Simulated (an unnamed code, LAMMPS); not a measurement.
# Liquid aqueous KCl at 333 K (200 atoms): from LDA to hybrid functionals, part 2 of 2

Wanted: a ladder of functionals for liquid aqueous KCl at 333 K (200 atoms) at one geometry.

unnamed code; Kohn-Sham DFT, PBE, PAW (set soft_2), plane waves.

The cell: 62 O, 124 H, 7 K and 7 Cl. The network of contacts between molecules at the start is that of the classical potential that made the cell. The functional has no dispersion term. Only the Γ point is sampled, in a cell whose shortest periodic width is 13 Å.

So far. Step 9 (Functional B3LYP): Forces differ from the reference by 313 meV/Å r.m.s., 60 % of their size; the pressure by -1.2 GPa and the gap by +1.7 eV. It took 82 s and 38 cycles; the reference's time can't be set against it, since the two runs asked for unlike analyses. Step 10 (A run with a doubtful setting): The fault in the input: a moment without spin polarisation (crystal.atoms[0].spin = 2.0 and starting moments = "other"). The fix is to switch spin polarisation on, or take the moment out.

## 12. What the reference run shows

The comparisons rest on this run, so its electronic structure is set out here.

Length of the force by element:

```
element  coordination  atoms  mean length of the force (eV/Å)  spread  least   most
     Cl           all      7                            0.304  0.0752  0.226  0.432
      H           all    124                            0.975   0.315  0.147   1.62
      K           all      7                            0.347   0.114  0.200  0.511
      O           all     62                            0.685   0.273  0.062   1.33
```

Löwdin charges by element (they lack the spilled electrons, 0.029 e an atom on average):

```
element  coordination  atoms  mean charge (e)  spread   least    most
     Cl           all      7           -0.575  0.0471  -0.644  -0.502
      H           all    124            0.384  0.0152   0.349   0.425
      K           all      7            0.829  0.0062   0.821   0.839
      O           all     62           -0.702  0.0304  -0.767  -0.630
```

States in the cell by windows of 1 eV, zero at the Fermi level; the larger projections on atomic orbitals stand beside the total:

```
from (eV)  to (eV)  total   O p   H s  Cl p   O s   K p
      -18      -17   19.4   0.5   4.3   0.0  14.4   0.0
      -17      -14    0.0   0.0   0.0   0.0   0.0   0.0
      -14      -13    2.7   0.0   0.1   0.0   0.0   0.0
      -13      -12   11.3   0.1   0.4   0.0   0.1   0.3
      -12      -11   14.6   0.1   0.0   0.0   0.0  14.3
      -11      -10   27.4   0.3   0.0   0.0   0.0  26.8
      -10       -9    0.0   0.0   0.0   0.0   0.0   0.0
       -9       -8    1.5   1.0   0.4   0.0   0.0   0.0
       -8       -7   44.3  30.1  13.0   0.2   0.1   0.0
       -7       -6   71.1  48.9  20.6   0.3   0.1   0.1
       -6       -5    7.1   4.9   2.0   0.0   0.0   0.0
       -5       -4    9.4   7.2   1.0   0.1   1.0   0.0
       -4       -3   58.7  45.8   4.9   1.2   5.8   0.1
       -3       -2   53.3  44.4   2.6   1.0   4.3   0.1
       -2       -1   73.9  62.4   0.6   9.2   0.6   0.1
       -1        0   90.6  62.2   0.6  26.6   0.1   0.1
        0        1    4.1   3.4   0.0   0.7   0.0   0.0
        1        3    0.0   0.0   0.0   0.0   0.0   0.0
        3        4    0.7   0.0   0.3   0.0   0.1   0.0
        4        5    2.5   0.2   1.3   0.0   0.4   0.0
```

The curve was stored every 0.100 eV, coarse against its broadening of 0.08 eV, so these counts are rough.

With fixed occupations the program's Fermi level is the highest filled level; weight inside the gap is the broadening of levels at its edges.

Between -26 and -18 eV lie 105 more states.

The levels nearest the highest filled one (over half full), pooled over k-points and spins:

```
level less the highest filled one (eV)  occupation
                                -0.251           2
                                -0.102           2
                               -0.0736           2
                               -0.0275           2
                               -0.0117           2
                                     0           2
                                  4.00           0
                                  4.96           0
                                  5.08           0
                                  5.16           0
                                  5.25           0
                                  5.41           0
```

Valence density in the ab plane at fractional z = 0.106, with atoms of O and H and K and Cl within 0.2 Å of it. It is the smooth field of the valence electrons, not physical close to the nuclei.

Ten steps, logarithmic in the rise over the least value, from '0' (0.0 e/Å³) to '9' (6.1 e/Å³), each cell a mean:
```
0001232100136766642112233211123321110
0024666410135767642100000001233321000
0136787520123555432111100001222210000
0024665310011222111111110122211100000
1111222111222210000111111244322100000
3321100012333200000011100134432100012
5543100012332100001234210123332100134
6653200001221100124677520001110000235
5543100000123321247998520000000000124
2333210002467753247997521000000000012
1356532113689974223566522110000000000
1256653112578863100123344432100000000
0134542100134432211013467653200000000
0123321000001257753223567764210000000
0122210000001479986422355543111111000
2345421000001478875421123321112222111
3567642000112345432100012332112332112
2356642112455422100000123432111221111
0122211125799741000000233331001111100
0000000025799752000001233211011234310
0000000012456642000013443210012346531
0000000000112221001246875210001234320
0000000000012233212467996410000111110
0000000000124566532345677410001111111
```
Columns run along a (13.1 Å), rows up along b (13.1 Å). Atoms in or near the plane, at fractional coordinates: O at (0.53, 0.62), H at (0.58, 0.56), H at (0.57, 0.69), H at (0.65, 0.01), O at (0.31, 0.20), H at (0.37, 0.15), H at (0.08, 0.54), H at (0.91, 0.14), H at (0.11, 0.28), O at (0.43, 0.38), H at (0.50, 0.37), K at (0.34, 0.55), Cl at (0.39, 0.96).

Electrostatic potential energy in the ab plane at fractional z = 0.106, with atoms of O and H and K and Cl within 0.2 Å of it. With pseudopotentials it is smooth inside the atoms' cores, unlike the true potential.

Values in eV, 13 rows by 16 columns, each cell a mean:
```
  4  -2  -8   0   3 -19 -39  -8   3   2  -4   3   3  -4   2   5
  2 -13 -28  -4   3   0  -5   2   2   4   4   2   3   3   4   4
  4   1  -1   2   2  -1   3   4   4   4   3  -5   1   3   4   5
 -5   3   5   5   4   3   4   4   0 -10   3   4   4   4   5   3
 -6   3   5   5   2  -1   2   2 -30 -20   3   5   5   5   5   2
  2 -15   4   4 -12 -36 -13   2 -16 -24   3   5   5   5   5   5
  3  -6   3   5  -4 -18  -4   3   3  -1 -14  -3   5   5   5   5
  4   2   4   5   4   3 -16 -18  -5   0 -24  -9   4   4   5   5
  1  -3   2   4   4   2 -21 -16  -6   4   2   0   3   3   5   3
  1 -12  -5   3  -3  -6   1   3   4   4   0  -3   4   5   5   3
  4   4   4   3 -17 -33  -6   3   4   2  -1   3   4   3  -4   2
  5   5   4   5   4  -3  -3   3   1 -11  -5   4   4   3 -13   0
  5   4   4   4   4   0  -9   1  -9 -20 -27   1   4   4   4   5
```
Columns run along a (13.1 Å; values clipped at the 3rd and 97th percentile), rows up along b (13.1 Å). Atoms in or near the plane, at fractional coordinates: O at (0.53, 0.62), H at (0.58, 0.56), H at (0.57, 0.69), H at (0.65, 0.01), O at (0.31, 0.20), H at (0.37, 0.15), H at (0.08, 0.54), H at (0.91, 0.14), H at (0.11, 0.28), O at (0.43, 0.38), H at (0.50, 0.37), K at (0.34, 0.55), Cl at (0.39, 0.96).

Mean Löwdin charges: Cl -0.57, H +0.38, K +0.83, O -0.70 e (they miss 0.96 % of the electrons, so they add up to more than the cell's charge). The largest share in the top eV of filled states is O p (70 % of the projected weight), and in the lowest eV of empty states H s (57 % of the projected weight).

## 13. Distances and neighbours

Bonds and neighbours are counted at the geometry of the runs.

Density 1.20 g/cm³, 11.36 Å³ an atom.

g(r), total and by pair (bins of 0.2 Å):

```
r (Å)  total   H-H   H-O  H-Cl   H-K   O-O  O-Cl
 0.90   2.94  0.00  7.65  0.00  0.00  0.00  0.00
 1.10   2.67  0.00  6.95  0.00  0.00  0.00  0.00
 1.30   0.00  0.00  0.00  0.00  0.00  0.00  0.00
 1.50   0.00  0.00  0.00  0.00  0.00  0.00  0.00
 1.70   1.46  2.76  1.04  0.00  0.00  0.00  0.00
 1.90   0.49  0.51  0.70  0.55  0.00  0.00  0.00
 2.10   0.53  0.69  0.38  2.77  0.00  0.00  0.00
 2.30   0.69  1.13  0.42  2.18  0.00  0.00  0.00
 2.50   0.56  1.08  0.26  0.83  0.00  0.07  0.00
 2.70   0.78  0.76  0.45  0.28  0.30  2.12  0.00
 2.90   0.91  0.85  0.79  0.37  0.87  1.35  0.95
 3.10   1.26  0.92  1.40  0.53  1.91  1.61  3.38
 3.30   1.23  1.06  1.43  0.56  2.32  0.82  1.73
 3.50   1.23  1.07  1.35  1.61  1.89  1.25  1.01
 3.70   1.14  1.14  1.10  1.52  1.22  1.33  0.76
 3.90   1.11  1.29  1.07  0.89  0.70  1.11  0.41
 4.10   1.02  1.05  1.01  0.74  0.81  1.07  1.50
 4.30   0.97  0.94  1.01  1.06  0.90  0.92  1.36
 4.50   1.02  0.95  1.11  1.23  0.87  1.00  1.23
 4.70   0.95  0.97  0.96  0.84  0.90  0.83  0.93
 4.90   0.90  0.94  0.82  1.09  0.69  0.94  0.86
 5.10   0.91  0.85  0.95  1.25  1.08  0.67  1.28
 5.30   0.97  1.06  0.87  1.23  0.86  0.95  1.04
 5.50   0.96  0.95  0.94  1.04  1.28  0.92  1.23
 5.70   1.00  1.08  0.96  0.92  0.84  1.00  0.78
 5.90   0.96  0.89  0.93  1.13  1.23  0.99  1.38
 6.10   1.03  0.99  1.07  0.73  1.14  1.15  1.12
 6.30   1.02  0.97  1.06  1.31  1.11  0.91  0.94
```

Bonds by pair of elements; cutoffs follow the first minimum of g(r), held within bounds set by covalent radii, and pairs that aren't listed don't count as bonded:

```
pair A-B  cutoff (Å)  bonds  mean length (Å)  spread (Å)  shortest (Å)  B about A  A about B
     H-O        1.21    124                1           0             1          1          2
     O-K        3.15     30             2.80        0.14          2.54      0.484       4.29
    Cl-K        3.57      8             3.23       0.166          2.96       1.14       1.14
```

The cutoff for O-K falls short of the minimum of g(r), so counts run low and odd coordinations can be artefacts.

How many atoms have how many bonded neighbours:

```
element  mean  0    1   2   3  4  5  6
     Cl  1.14  2    3   1   1  0  0  0
      H     1  0  124   0   0  0  0  0
      K  5.43  0    0   0   0  0  4  3
      O  2.48  0    0  35  24  3  0  0
```

Hydrogen bonds between water molecules (O–O under 3.5 Å, H–O···O angle under 30°):

```
hydrogen bonds to other water  molecules
                            0          0
                            1          8
                            2         25
                            3         21
                            4          7
                            5          1
```

First shells of the ions:

```
ion  count                 shell  mean number
  K      7  water O within 3.6 A         5.43
```

The 62 water molecules hold 2.48 hydrogen bonds each to other water on average, with a mean O–O distance of 2.91 Å. Ion shells in this frame: K 5.4 (water O within 3.6 Å).

Local excerpt of 10 atoms (numbers count through the whole input) about K190, one of the 7 K atoms; x, y, z are measured from there.

```
 atom      x      y      z  distance (Å)  bonds  Löwdin charge (e)     Fx     Fy  Fz (eV/Å)
 K190   0.00   0.00   0.00          0.00      5               0.83  -0.12   0.19       0.14
 O139   1.61  -2.07  -0.51          2.67      4              -0.76   0.25  -0.01       0.08
 O172  -2.60   0.95   0.81          2.88      3              -0.71   0.15   0.36       0.23
 O124  -0.40   1.90  -2.20          2.93      3              -0.70  -0.58  -0.29       0.20
  O40   1.36   1.74   1.95          2.95      3              -0.72   0.08  -0.51       0.44
  H41   1.93   1.00   2.31          3.17      1               0.38  -0.82   0.90       0.08
 H140   1.85  -2.63   0.28          3.23      1               0.39   0.02   0.05      -0.90
 H126  -1.40   1.90  -2.30          3.29      1               0.38   0.56  -0.01      -0.15
Cl196  -2.37  -1.97  -1.28          3.33      2              -0.62   0.15  -0.16      -0.06
 H174  -3.25   0.20   0.87          3.37      1               0.38   0.11   0.88       0.31
```

The column of bonds counts only the pairs H-O within 1.21 Å, O-K within 3.15 Å, Cl-K within 3.57 Å; other neighbours, such as metal atoms beside each other in a compound, aren't counted, and periodic images can show an atom twice.

## 14. Results

```yaml
free_energy_per_atom: -277.5981 eV/atom
pressure: -1.683 GPa
r_m_s_force_component: 0.5253 eV/Å
spacing_of_highest_filled_and_lowest_empty_level: 3.996 eV
wall_time_of_the_7_dft_runs: 4.1 min
```

What this shows: In order of size, the gap is 3.70 eV (LDA), 3.96 eV (PBEsol), 4.00 eV (PBE), 4.59 eV (r2SCAN), 5.54 eV (HSE06), 5.74 eV (B3LYP) and 6.30 eV (PBE0). Among the changes of functional, dispersion, potentials or spin set against this reference, functional PBE0 moves the forces most, by 347 meV/Å r.m.s. (66 %). The gap changes by +1.54 eV with HSE06.

Filled and empty levels are parted by 4.00 eV (at Γ alone); a semilocal functional tends to put such gaps too low. In a disordered cell it changes from sample to sample and from frame to frame. The 62 water molecules hold 2.48 hydrogen bonds each to other water on average, with a mean O–O distance of 2.91 Å.

Caveats: The force components of 0.53 eV/Å r.m.s. reflect the temperature of the frame as well as the gap between the generating potential and DFT, above all in bond lengths inside molecules. The pressure of -1.7 GPa is that of one thermal frame, in which the classical model's bond lengths enter as well as the volume, without the kinetic term and with the strain of bonds inside molecules.

Measured cost of this study's runs, whether or not they are used above (K7H124Cl7O62, 200 atoms), on shared hosts:

| program | run | level | k-mesh | cutoff | hardware | wall time |
| --- | --- | --- | --- | --- | --- | --- |
| unnamed code | SCF and DOS | PBE | 1×1×1 | 420 eV | 1 × NVIDIA H100 80GB HBM3 with 6 threads of AMD EPYC 7R13 (Zen 3) | 4.5 s |
| unnamed code | SCF and DOS | HSE06 | 1×1×1 | 420 eV | 1 × NVIDIA H100 80GB HBM3 with 6 threads of AMD EPYC 7R13 (Zen 3) | 68 s |
| unnamed code | SCF and DOS | r2SCAN | 1×1×1 | 500 eV | 1 × NVIDIA H100 80GB HBM3 with 6 threads of AMD EPYC 7R13 (Zen 3) | 6.1 s |
| unnamed code | SCF and DOS | LDA | 1×1×1 | 420 eV | 1 × NVIDIA H100 80GB HBM3 with 6 threads of AMD EPYC 7R13 (Zen 3) | 4.1 s |
| unnamed code | SCF and DOS | PBE0 | 1×1×1 | 420 eV | 1 × NVIDIA H100 80GB HBM3 with 6 threads of AMD EPYC 7R13 (Zen 3) | 75 s |
| unnamed code | SCF and DOS | PBEsol | 1×1×1 | 420 eV | 1 × NVIDIA H100 80GB HBM3 with 6 threads of AMD EPYC 7R13 (Zen 3) | 4.2 s |
| unnamed code | SCF and DOS | B3LYP | 1×1×1 | 420 eV | 1 × NVIDIA H100 80GB HBM3 with 6 threads of AMD EPYC 7R13 (Zen 3) | 82 s |

[Logs are printed without paths, hosts, clocks, repeated set-up lines and the standing remarks that a program may print on its own settings, such as how far it seeks lower states.]

[Hosts, paths, dates, database ids (printed as entryN), source tags and the programs' standing remarks are cut or masked in the printed files.]
